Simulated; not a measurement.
## Simulated STM of puckered SnTe, 2 layers, AB

What would an STM show on puckered SnTe, 2 layers, AB at several biases?

Main program and level: unnamed code; plane-wave DFT, r2SCAN-D4, built-in PAW, in the first sound run; inputs show where later runs differ.

### Step 1. The structure

The cell holds 8 atoms: 4 Sn and 4 Te. Its edges and angles: a = 4.570 Å, b = 4.550 Å, c = 48.962 Å, α = 90.0°, β = 90.0°, γ = 90.0°. Vacuum lies along c.

### Step 2. Relaxation

The starting cell is a guess, so the in-plane lattice and the atoms are relaxed first, with the slab cut off from its images along the normal.

input.yaml

```yaml
crystal:
  lattice:
    - [4.57, 0.0, 0.0]
    - [0.0, 4.55, 0.0]
    - [0.0, 0.0, 48.9616000003]
  atoms:
    - { symbol: Sn, position: [0.06, 0.0, 0.4084833829] }
    - { symbol: Te, position: [0.44, 0.5, 0.4105257998] }
    - { symbol: Te, position: [0.94, 0.0, 0.4673213294] }
    - { symbol: Sn, position: [0.56, 0.5, 0.4693637463] }
    - { symbol: Sn, position: [0.06, 0.5, 0.5306362537] }
    - { symbol: Te, position: [0.44, 0.0, 0.5326786706] }
    - { symbol: Te, position: [0.94, 0.5, 0.5894742002] }
    - { symbol: Sn, position: [0.56, 0.0, 0.5915166171] }
  periodic: [true, true, false]
kpoints:
  mp_grid: { grid: [6, 6, 1] }
hamiltonian:
  xc: r2scan
  dispersion: d4
scf:
  occupations: { method: fermi_dirac, width: 0.05 }
  convergence: { dr2_threshold: 1.0e-09 }
relax:
  f_tol: 0.015
  max_steps: 90
  cell: {}
output:
  write_potential: true
  write_density: true
  volumetric_format: npy
```

Run with:

```bash
$ dft run input.yaml --threads 4 --pin off --max-ram 6144MiB --backend cpu --events-out ev --progress --plain --runs-dir out
```

Numbers of over 12 decimals in the logs are rounded to 6 here.

The log of the run:

```text
Warning: relax.cell: scf.convergence.dr2_threshold = 1e-9 eV is looser than the 2.225051285e-10 eV advised for a relaxation that steers and ends on the stress (1e-10 eV for each atom of the cell: 8, times the square of relax.cell.stress_2d_tol = 0.05 N/m over 19.0 Å (the atoms' height at the walk's start and 5 Å past either face), 2.637e-2 GPa, over a crystal's default 0.05). What an SCF threshold leaves in a stress goes as its square root, and in the free energy as the threshold itself, and one threshold admits the most on a small cell: [figures from the program's tests cut] Set scf.convergence.dr2_threshold to 2.225051285e-10 eV or tighter. [rest of the remark cut]
Engine: dft, aarch64-unknown-linux-gnu
Pseudopotentials: kind: paw
Pseudopotential: Sn, paw, valence charge 14, recommended cutoff 500 eV (meta_gga), Sn.paw
Pseudopotential: Te, paw, valence charge 16, recommended cutoff 500 eV (meta_gga), Te.paw
Functional definition: r2SCAN
  parameter k0 = 0.174
  parameter k1 = 0.065
  parameter a1 = 4.9479
  exchange = r2scan_x(k0 = k0, k1 = k1, a1 = a1)
  correlation = r2scan_c
Crystal: 8 atoms, lattice volume = 1018.083 Å³
Basis set: ecut = 500 eV, 25927 PW (Γ), exchange–correlation on 144×144×1440 points (64 copies of the dense FFT grid, shifted against one another)
Bands: 72, of which v1, the nominal top of the filled ones, is band 60 counted from 1 (59 counted from 0)
Symmetry: 4 space group operations
Space group: Pmc21 (ITA 26), of the structure as read, at distance tolerance 1.0e-4 Å
k-points: 16 of 36 (time reversal used)
Non-local potential: Sn, projectors of the file, l = 0: 2, l = 1: 2, l = 2: 2, l = 3: 2
Non-local potential: Te, projectors of the file, l = 0: 2, l = 1: 2, l = 2: 2, l = 3: 2
PAW form: soft (Blöchl's): semilocal exchange-correlation on the pseudo side does not see the compensation charge
PAW frozen core: Sn, regenerated for the run's functional (the file was generated under x = pbe(κ = 0.804, μ = 0.219515), c = pbe(β = 0.066725))
PAW frozen core: Te, regenerated for the run's functional (the file was generated under x = pbe(κ = 0.804, μ = 0.219515), c = pbe(β = 0.066725))
PAW one-centre angular grid: Sn, 590 points (default); XC on 249 of its mesh's 2787 points in the sphere
PAW one-centre angular grid: Te, 590 points (default); XC on 160 Gauss nodes
Initial density: superposition of atomic densities (neutral atoms: chi_scale 0, normalization atom), corrected by the library's trained network
Initial wavefunctions: pseudopotential atomic-orbital guess
Functional: x = r2scan, c = r2scan; τ floored in thin density (d = 2e-4 eV/Å³)
SCF iter   1: F=—  HF=-52136.011560 eV  |F-HF|=—  |Δ(HF+E_count)|=         —  Δρ=2.17e-3  dr2=7.91e-2  dr2_τ=9.44e-3  ethr=1.77e-3  ⟨swp⟩=14.9  Hψ=6881  notcnv=0  defer=21
preconditioner: auto → Resta (q_TF=auto, 1.910 Å⁻¹)  ε∞=1.8  [insulator: Δε(μ)=1.111 eV  Ē_g=8.366 eV  σ=0.050 eV  W_gap=1.00  n_scr=112 (ndim 8)  ℏωp=7.4 eV  f_vac=0.730  D(μ)=0.00/eV (n_scr^D=0)  ε∞_Penn≈1.8  vacuum switching on, ρ_ref=5.1e-3 e/Å³]
SCF iter   2: F=—  HF=-52136.072526 eV  |F-HF|=—  |Δ(HF+E_count)|=   6.10e-2  Δρ=1.20e-3  dr2=9.53e-2  dr2_τ=3.57e-4  ethr=6.59e-5  ⟨swp⟩=5.1  Hψ=3135  notcnv=0  defer=71
SCF iter   3: F=—  HF=-52136.067407 eV  |F-HF|=—  |Δ(HF+E_count)|=   5.12e-3  Δρ=8.16e-4  dr2=3.00e-2  dr2_τ=1.24e-4  ethr=6.59e-5  ⟨swp⟩=3.7  Hψ=1519  notcnv=0  defer=71
SCF iter   4: F=—  HF=-52136.066828 eV  |F-HF|=—  |Δ(HF+E_count)|=   5.79e-4  Δρ=4.19e-4  dr2=4.51e-3  dr2_τ=2.66e-5  ethr=2.50e-5  ⟨swp⟩=2.7  Hψ=1335  notcnv=0  defer=71
SCF iter   5: F=—  HF=-52136.067025 eV  |F-HF|=—  |Δ(HF+E_count)|=   1.97e-4  Δρ=1.21e-4  dr2=2.75e-4  dr2_τ=2.16e-6  ethr=3.76e-6  ⟨swp⟩=3.2  Hψ=1702  notcnv=0  defer=71
SCF iter   6: F=—  HF=-52136.067087 eV  |F-HF|=—  |Δ(HF+E_count)|=   6.21e-5  Δρ=2.56e-5  dr2=1.05e-5  dr2_τ=2.38e-7  ethr=2.29e-7  ⟨swp⟩=3.1  Hψ=1962  notcnv=0  defer=71
SCF iter   7: F=—  HF=-52136.067120 eV  |F-HF|=—  |Δ(HF+E_count)|=   3.29e-5  Δρ=9.45e-6  dr2=1.03e-6  dr2_τ=3.01e-8  ethr=8.73e-9  ⟨swp⟩=3.1  Hψ=2262  notcnv=0  defer=71
SCF iter   8: F=—  HF=-52136.067120 eV  |F-HF|=—  |Δ(HF+E_count)|=   6.57e-7  Δρ=2.71e-6  dr2=1.45e-7  dr2_τ=5.99e-9  ethr=8.60e-10  ⟨swp⟩=3.4  Hψ=2598  notcnv=0  defer=71
SCF iter   9: F=—  HF=-52136.067121 eV  |F-HF|=—  |Δ(HF+E_count)|=   1.06e-7  Δρ=9.33e-7  dr2=1.18e-8  dr2_τ=2.62e-10  ethr=1.21e-10  ⟨swp⟩=3.8  Hψ=2643  notcnv=0  defer=71
SCF iter  10: F=—  HF=-52136.067121 eV  |F-HF|=—  |Δ(HF+E_count)|=   3.61e-8  Δρ=3.37e-7  dr2=1.58e-9  dr2_τ=7.81e-11  ethr=9.84e-12  ⟨swp⟩=3.1  Hψ=2204  notcnv=0  defer=71
SCF iter  11: F=-52136.067121 eV  HF=-52136.067121 eV  |F-HF|=1.53e-10  |Δ(HF+E_count)|=   1.23e-9  Δρ=1.00e-7  dr2=5.67e-10  dr2_τ=5.43e-12  ethr=1.00e-12  ⟨swp⟩=11.8  Hψ=7965  notcnv=0
SCF 1 converged in 11 iterations: F = -52136.067121 eV  dr2 = 5.67e-10
  greatest PAW one-centre occupation: 0.997 electrons in one spin orbital (limit 2), on the Te atom at site 2 (counted from 0), in its partial waves of l = 2
relax step   1: F+E_penalty+E_count = -52136.06712059 eV  Δ(F+E_penalty+E_count) = +0.000e0 eV  max|allowed force component| = 9.191e-1 eV/Å  Δτ_max = 0.0000 Å  P = +5.307 N/m  Ω = 1018.083 Å³  fix = [c, alpha, beta]  reactions: c +0.000 N/m  (11 SCF iters, accepted)
Crystal: 8 atoms, lattice volume = 1043.624 Å³
Basis set: ecut = 500 eV, 26523 PW (Γ), exchange–correlation on 144×144×1440 points (64 copies of the dense FFT grid, shifted against one another)
Initial density: handed on by an earlier stage of this run
Initial wavefunctions: those handed on with the density
iter 1 solved again at ethr=1.99e-4 eV; its pass at ethr=3.10e-3 eV (dr2=2.38e-1 eV) is discarded
SCF iter   1: F=—  HF=-52134.863200 eV  |F-HF|=—  |Δ(HF+E_count)|=         —  Δρ=3.94e-3  dr2=2.39e-1  dr2_τ=2.15e0  ethr=1.99e-4  ⟨swp⟩=4.2  Hψ=7887  notcnv=0  defer=1
preconditioner: auto → Resta (q_TF=auto, 1.903 Å⁻¹)  ε∞=1.8  [insulator: Δε(μ)=0.968 eV  Ē_g=8.018 eV  σ=0.050 eV  W_gap=1.00  n_scr=112 (ndim 8)  ℏωp=7.3 eV  f_vac=0.726  D(μ)=0.00/eV (n_scr^D=0)  ε∞_Penn≈1.8  vacuum switching on, ρ_ref=4.7e-3 e/Å³]
SCF iter   2: F=—  HF=-52136.496868 eV  |F-HF|=—  |Δ(HF+E_count)|=    1.63e0  Δρ=2.56e-3  dr2=1.93e-1  dr2_τ=1.41e-3  ethr=1.99e-4  ⟨swp⟩=6.5  Hψ=3460  notcnv=0
SCF iter   3: F=—  HF=-52136.488822 eV  |F-HF|=—  |Δ(HF+E_count)|=   8.05e-3  Δρ=1.81e-3  dr2=1.08e-1  dr2_τ=4.11e-4  ethr=1.61e-4  ⟨swp⟩=4.8  Hψ=2066  notcnv=0  defer=33
[...]
relax step   5: F+E_penalty+E_count = -52136.53036123 eV  Δ(F+E_penalty+E_count) = -9.567e-3 eV  max|allowed force component| = 4.241e-2 eV/Å  Δτ_max = 0.0468 Å  P = -0.340 N/m  Ω = 1045.266 Å³  energy of the carried Pulay correction = -4.988e-4 eV  fix = [c, alpha, beta]  reactions: c +0.000 N/m  (11 SCF iters, accepted)
[...]
relax step   6: F+E_penalty+E_count = -52136.53247262 eV  Δ(F+E_penalty+E_count) = -2.111e-3 eV  max|allowed force component| = 6.114e-3 eV/Å  Δτ_max = 0.0264 Å  P = -0.042 N/m  Ω = 1040.574 Å³  energy of the carried Pulay correction = -4.137e-4 eV  fix = [c, alpha, beta]  reactions: c +0.000 N/m  (10 SCF iters, accepted)
Initial wavefunctions: pseudopotential atomic-orbital guess (no wavefunctions were taken with the density)
iter 1 solved again at ethr=1.39e-6 eV; its pass at ethr=3.10e-3 eV (dr2=1.67e-3 eV) is discarded
SCF iter   1: F=—  HF=-52136.532706 eV  |F-HF|=—  |Δ(HF+E_count)|=         —  Δρ=2.26e-5  dr2=3.80e-7  dr2_τ=1.75e-6  ethr=1.39e-6  ⟨swp⟩=5.1  Hψ=10488  notcnv=0
eigensolver tolerance schedule: the retry pair's looser diagonalisation over-reported the residual by 4397.65 of it (diagonalisation noise at an unbounded share of the residual, at the tolerance the schedule requests for it); recorded, not acted on — ethr = c·dr2/N_el stays at c = 1.0e-1
preconditioner: auto → Resta (q_TF=auto, 1.903 Å⁻¹)  ε∞=1.8  [insulator: Δε(μ)=1.149 eV  Ē_g=8.100 eV  σ=0.050 eV  W_gap=1.00  n_scr=108 (ndim 8)  ℏωp=7.3 eV  f_vac=0.726  D(μ)=0.00/eV (n_scr^D=0)  ε∞_Penn≈1.8  vacuum switching on, ρ_ref=4.8e-3 e/Å³]
SCF iter   2: F=—  HF=-52136.533026 eV  |F-HF|=—  |Δ(HF+E_count)|=   3.20e-4  Δρ=1.14e-5  dr2=1.36e-7  dr2_τ=2.49e-7  ethr=3.17e-10  ⟨swp⟩=6.1  Hψ=4299  notcnv=0
SCF iter   3: F=—  HF=-52136.533099 eV  |F-HF|=—  |Δ(HF+E_count)|=   7.29e-5  Δρ=5.19e-6  dr2=2.02e-8  dr2_τ=4.71e-8  ethr=1.14e-10  ⟨swp⟩=3.9  Hψ=2272  notcnv=0
SCF iter   4: F=—  HF=-52136.533126 eV  |F-HF|=—  |Δ(HF+E_count)|=   2.69e-5  Δρ=8.59e-7  dr2=9.65e-9  dr2_τ=1.08e-9  ethr=1.69e-11  ⟨swp⟩=4.0  Hψ=2531  notcnv=0
SCF iter   5: F=—  HF=-52136.533126 eV  |F-HF|=—  |Δ(HF+E_count)|=   1.45e-7  Δρ=3.90e-7  dr2=1.26e-8  dr2_τ=1.64e-10  ethr=8.04e-12  ⟨swp⟩=3.8  Hψ=2156  notcnv=0
SCF iter   6: F=—  HF=-52136.533126 eV  |F-HF|=—  |Δ(HF+E_count)|=   1.29e-8  Δρ=1.79e-7  dr2=1.95e-9  dr2_τ=2.00e-11  ethr=8.04e-12  ⟨swp⟩=1.9  Hψ=1381  notcnv=0
iter 7 met the thresholds in force, and the SCF goes on: an eigenvalue changes by 1.42 meV, over its tolerance of 1.08 meV (output.eigenvalues, Limitations)
SCF iter   7: F=-52136.533126 eV  HF=-52136.533126 eV  |F-HF|=3.20e-10  |Δ(HF+E_count)|=  5.24e-10  Δρ=4.77e-8  dr2=1.44e-10  dr2_τ=8.42e-13  ethr=1.00e-12  ⟨swp⟩=16.7  Hψ=8434  notcnv=0
SCF iter   8: F=-52136.533126 eV  HF=-52136.533126 eV  |F-HF|=5.82e-11  |Δ(HF+E_count)|=  2.04e-10  Δρ=1.06e-8  dr2=3.79e-12  dr2_τ=4.81e-14  ethr=1.00e-12  ⟨swp⟩=7.5  Hψ=5875  notcnv=0
SCF 7 converged in 8 iterations: F = -52136.533126 eV  dr2 = 3.79e-12
relax step   7: F+E_penalty+E_count = -52136.53312617 eV  Δ(F+E_penalty+E_count) = -6.535e-4 eV  max|allowed force component| = 6.078e-3 eV/Å  Δτ_max = 0.0000 Å  P = -0.039 N/m  Ω = 1040.574 Å³  fix = [c, alpha, beta]  reactions: c +0.000 N/m  stress off target by 4.29e-2 N/m on what of the cell is left free  SCF on the basis re-selected at this cell (its energy is not comparable with the rows above)  (8 SCF iters)
basis re-selected at this cell: Δ(F+E_penalty+E_count) = -6.535e-4 eV, ΔP = +0.003 N/m vs the last step (what re-selecting the basis moved, of the pressure what is left beyond the Pulay correction that the steps carried, after the strain that the cell walked since its last selection, with what the two solves' SCF thresholds leave and, on support functions, any second-order correction that the steps lacked; it is no m [...]
WARN: The output density's exchange-correlation potential varies sharply where the density is thin. Do not read a vacuum level from v_tot or v_xc, or from such a field of the output density. On a cell that repeats whose density bears no net charge and no dipole along the vacuum's axis use v_es (v_loc + v_h of the components); under efield.dipole_correction with no amplitude use v_es + v_field, which holds any externa [...]
SCF converged after 8 iterations
an eigenvalue changed by more than its tolerance at an iteration that met the thresholds in force, so the SCF went on 1 time: the last check found none over its tolerance
Free energy (F): -52136.533126 eV
Harris-Foulkes:  -52136.533126 eV  (|F-HF|=5.82e-11)
Internal energy: -52136.533124 eV  (E = F + TS)
E sigma→0 (E₀):  -52136.533125 eV
Entropy (-TS):   -0.000002 eV (-0.000 meV/atom)
Fermi energy:    -3.950349 eV
--- Per-component energies (eV) ---
  E_band       = -3111.939990
  E_kinetic    = 1460.046138
  E_local      = -514588.144414  (includes V_loc(G=0)·N_el)
  E_nonlocal   = -1374.033444
  E_hartree    = 257601.980110
  E_xc         = -1960.877230
  E_vxc        = -865.003530  (∫ρ·V_xc dr)
  E_paw        = -35371.209592  (= ΣΔE_a)
  E_vpaw       = -3002.755778  (= ΣTr[D̂ρ^β])
  E_aug_tail   = -0.000157  (compensation charges beyond the density's cutoff)
  E_vtau       = 53.989875  (kinetic-family band-sum trace: ∫τ·v_τ [+ j·A + Jᵃ·Aᵃ] dr)
  E_ewald      = 242092.574985
  E_disp       = -0.950222  (pairwise vdW)
  E_core_change = 4.080701  (= ΣΔE_core)
  E_smearing   = -0.000002  (= −TS)
  E_closure    = 0.000000  (closes the sum)
  Σ components = -52136.533126   (vs F -52136.533126, Δ=0.00e0)
--- Forces (eV/Å), atoms counted from 1 ---
  atom   1  Sn    -0.00606353     0.00000000     0.00075032
  atom   2  Te     0.00607786     0.00000000    -0.00102960
  atom   3  Te    -0.00125313     0.00000000     0.00605876
  atom   4  Sn     0.00123884     0.00000000    -0.00180254
  atom   5  Sn     0.00123884     0.00000000     0.00180254
  atom   6  Te    -0.00125313     0.00000000    -0.00605876
  atom   7  Te     0.00607786     0.00000000     0.00102960
  atom   8  Sn    -0.00606353     0.00000000    -0.00075032
  max |Σ_I F_I| component: 9.74e-8 eV/Å
--- 2D stress c σ (N/m, compression-positive) ---
       -0.035388       0.000000       0.000000
        0.000000      -0.042929       0.000000
        0.000000       0.000000       0.000000
  P = ½ c Tr σ = -0.0392 N/m
--- Band table (eV; the first three rows and the last of 16) ---
  k-point 0: bands = [... 56 lower, -6.1983, -6.0515, -5.0493, -5.0410, -3.3620, -2.0441, -1.7136, -1.6734, ... 8 higher]
  k-point 1: bands = [... 56 lower, -5.7849, -5.7638, -5.0972, -5.0553, -3.3519, -2.1029, -1.8317, -1.7798, ... 8 higher]
  k-point 2: bands = [... 56 lower, -5.5683, -5.4899, -5.0671, -4.9514, -3.2315, -3.0679, -2.9949, -2.7756, ... 8 higher]
  k-point 15: bands = [... 56 lower, -6.1564, -6.1564, -6.1506, -6.1506, -1.7361, -1.7361, -1.6022, -1.6022, ... 8 higher]
  the weakly bound empty levels are not read free of the cell's end (no_gap_told)
--- Relaxed structure (6 steps of the walk, 5 accepted, 1 SCFs on fresh bases) ---
  F+E_penalty+E_count = -52136.53312617 eV   max|allowed force component| = 6.078e-3 eV/Å   (the final SCF, on the basis selected at the relaxed cell)
  cell:  # Å, volume = 1040.5744 Å³
    - [4.763343, 0.0, 0.0]
    - [0.0, 4.461755, 0.0]
    - [0.0, 0.0, 48.9616000003]
  atoms:
    - { symbol: Sn, position: [0.037527, 0, 0.406602] }
    - { symbol: Te, position: [0.462405, 0.5, 0.407071] }
    - { symbol: Te, position: [0.962281, 0, 0.465447] }
    - { symbol: Sn, position: [0.537787, 0.5, 0.466303] }
    - { symbol: Sn, position: [0.037787, 0.5, 0.533697] }
    - { symbol: Te, position: [0.462281, 0, 0.534553] }
    - { symbol: Te, position: [0.962405, 0.5, 0.592929] }
    - { symbol: Sn, position: [0.537527, 0, 0.593398] }
```

The job ended after 8.4 min (4 threads of Arm Neoverse V2, shared host; peak memory 4.1 GiB; 33 min of CPU time).

Step by step:

```
step  energy less that of the first step (eV)  largest force component (eV/Å)  volume (Å³)
   1                                   0.0000                          0.9191      1018.08
   2                                  -0.4223                          0.2056      1043.62
   3                                  -0.4537                          0.0796      1027.11
   4                                  -0.4439                          0.0776      1055.39
   5                                  -0.4632                          0.0424      1045.27
   6                                  -0.4654                          0.0061      1040.57
  7*                                  -0.4660                          0.0061      1040.57
```

Relaxation steps marked * repeat the geometry before them on a plane-wave basis chosen anew for their cell, so energy and pressure can jump there. Relaxation step 4 was tried and not accepted.

The run keeps the 4 symmetry operations that it works with, so distortions that break them were not tested.

```
cell as run  before  after  change
      a (Å)   4.570  4.763  +4.2 %
      b (Å)   4.550  4.462  -1.9 %
```

The atoms that moved most (Å, along periodic axes as changes of fractional coordinates times the final cell, across vacuum about the mean position):

```
atom      dx     dy      dz  length
 Te2   0.107  0.000  -0.169   0.200
 Te7   0.107  0.000   0.169   0.200
 Sn5  -0.106  0.000   0.150   0.183
 Sn4  -0.106  0.000  -0.150   0.183
 Sn8  -0.107  0.000   0.092   0.141
 Sn1  -0.107  0.000  -0.092   0.141
 Te3   0.106  0.000  -0.092   0.140
 Te6   0.106  0.000   0.092   0.140
```

The lattice constant a goes from 4.570 to 4.763 Å.

(Part 1 of 3 ends here.)

[Logs are printed without paths, hosts, clocks, repeated set-up lines and the standing remarks that a program may print on its own settings, such as how far it seeks lower states.]

[Hosts, paths, dates, database ids (printed as entryN), source tags and the programs' standing remarks are cut or masked in the printed files.]
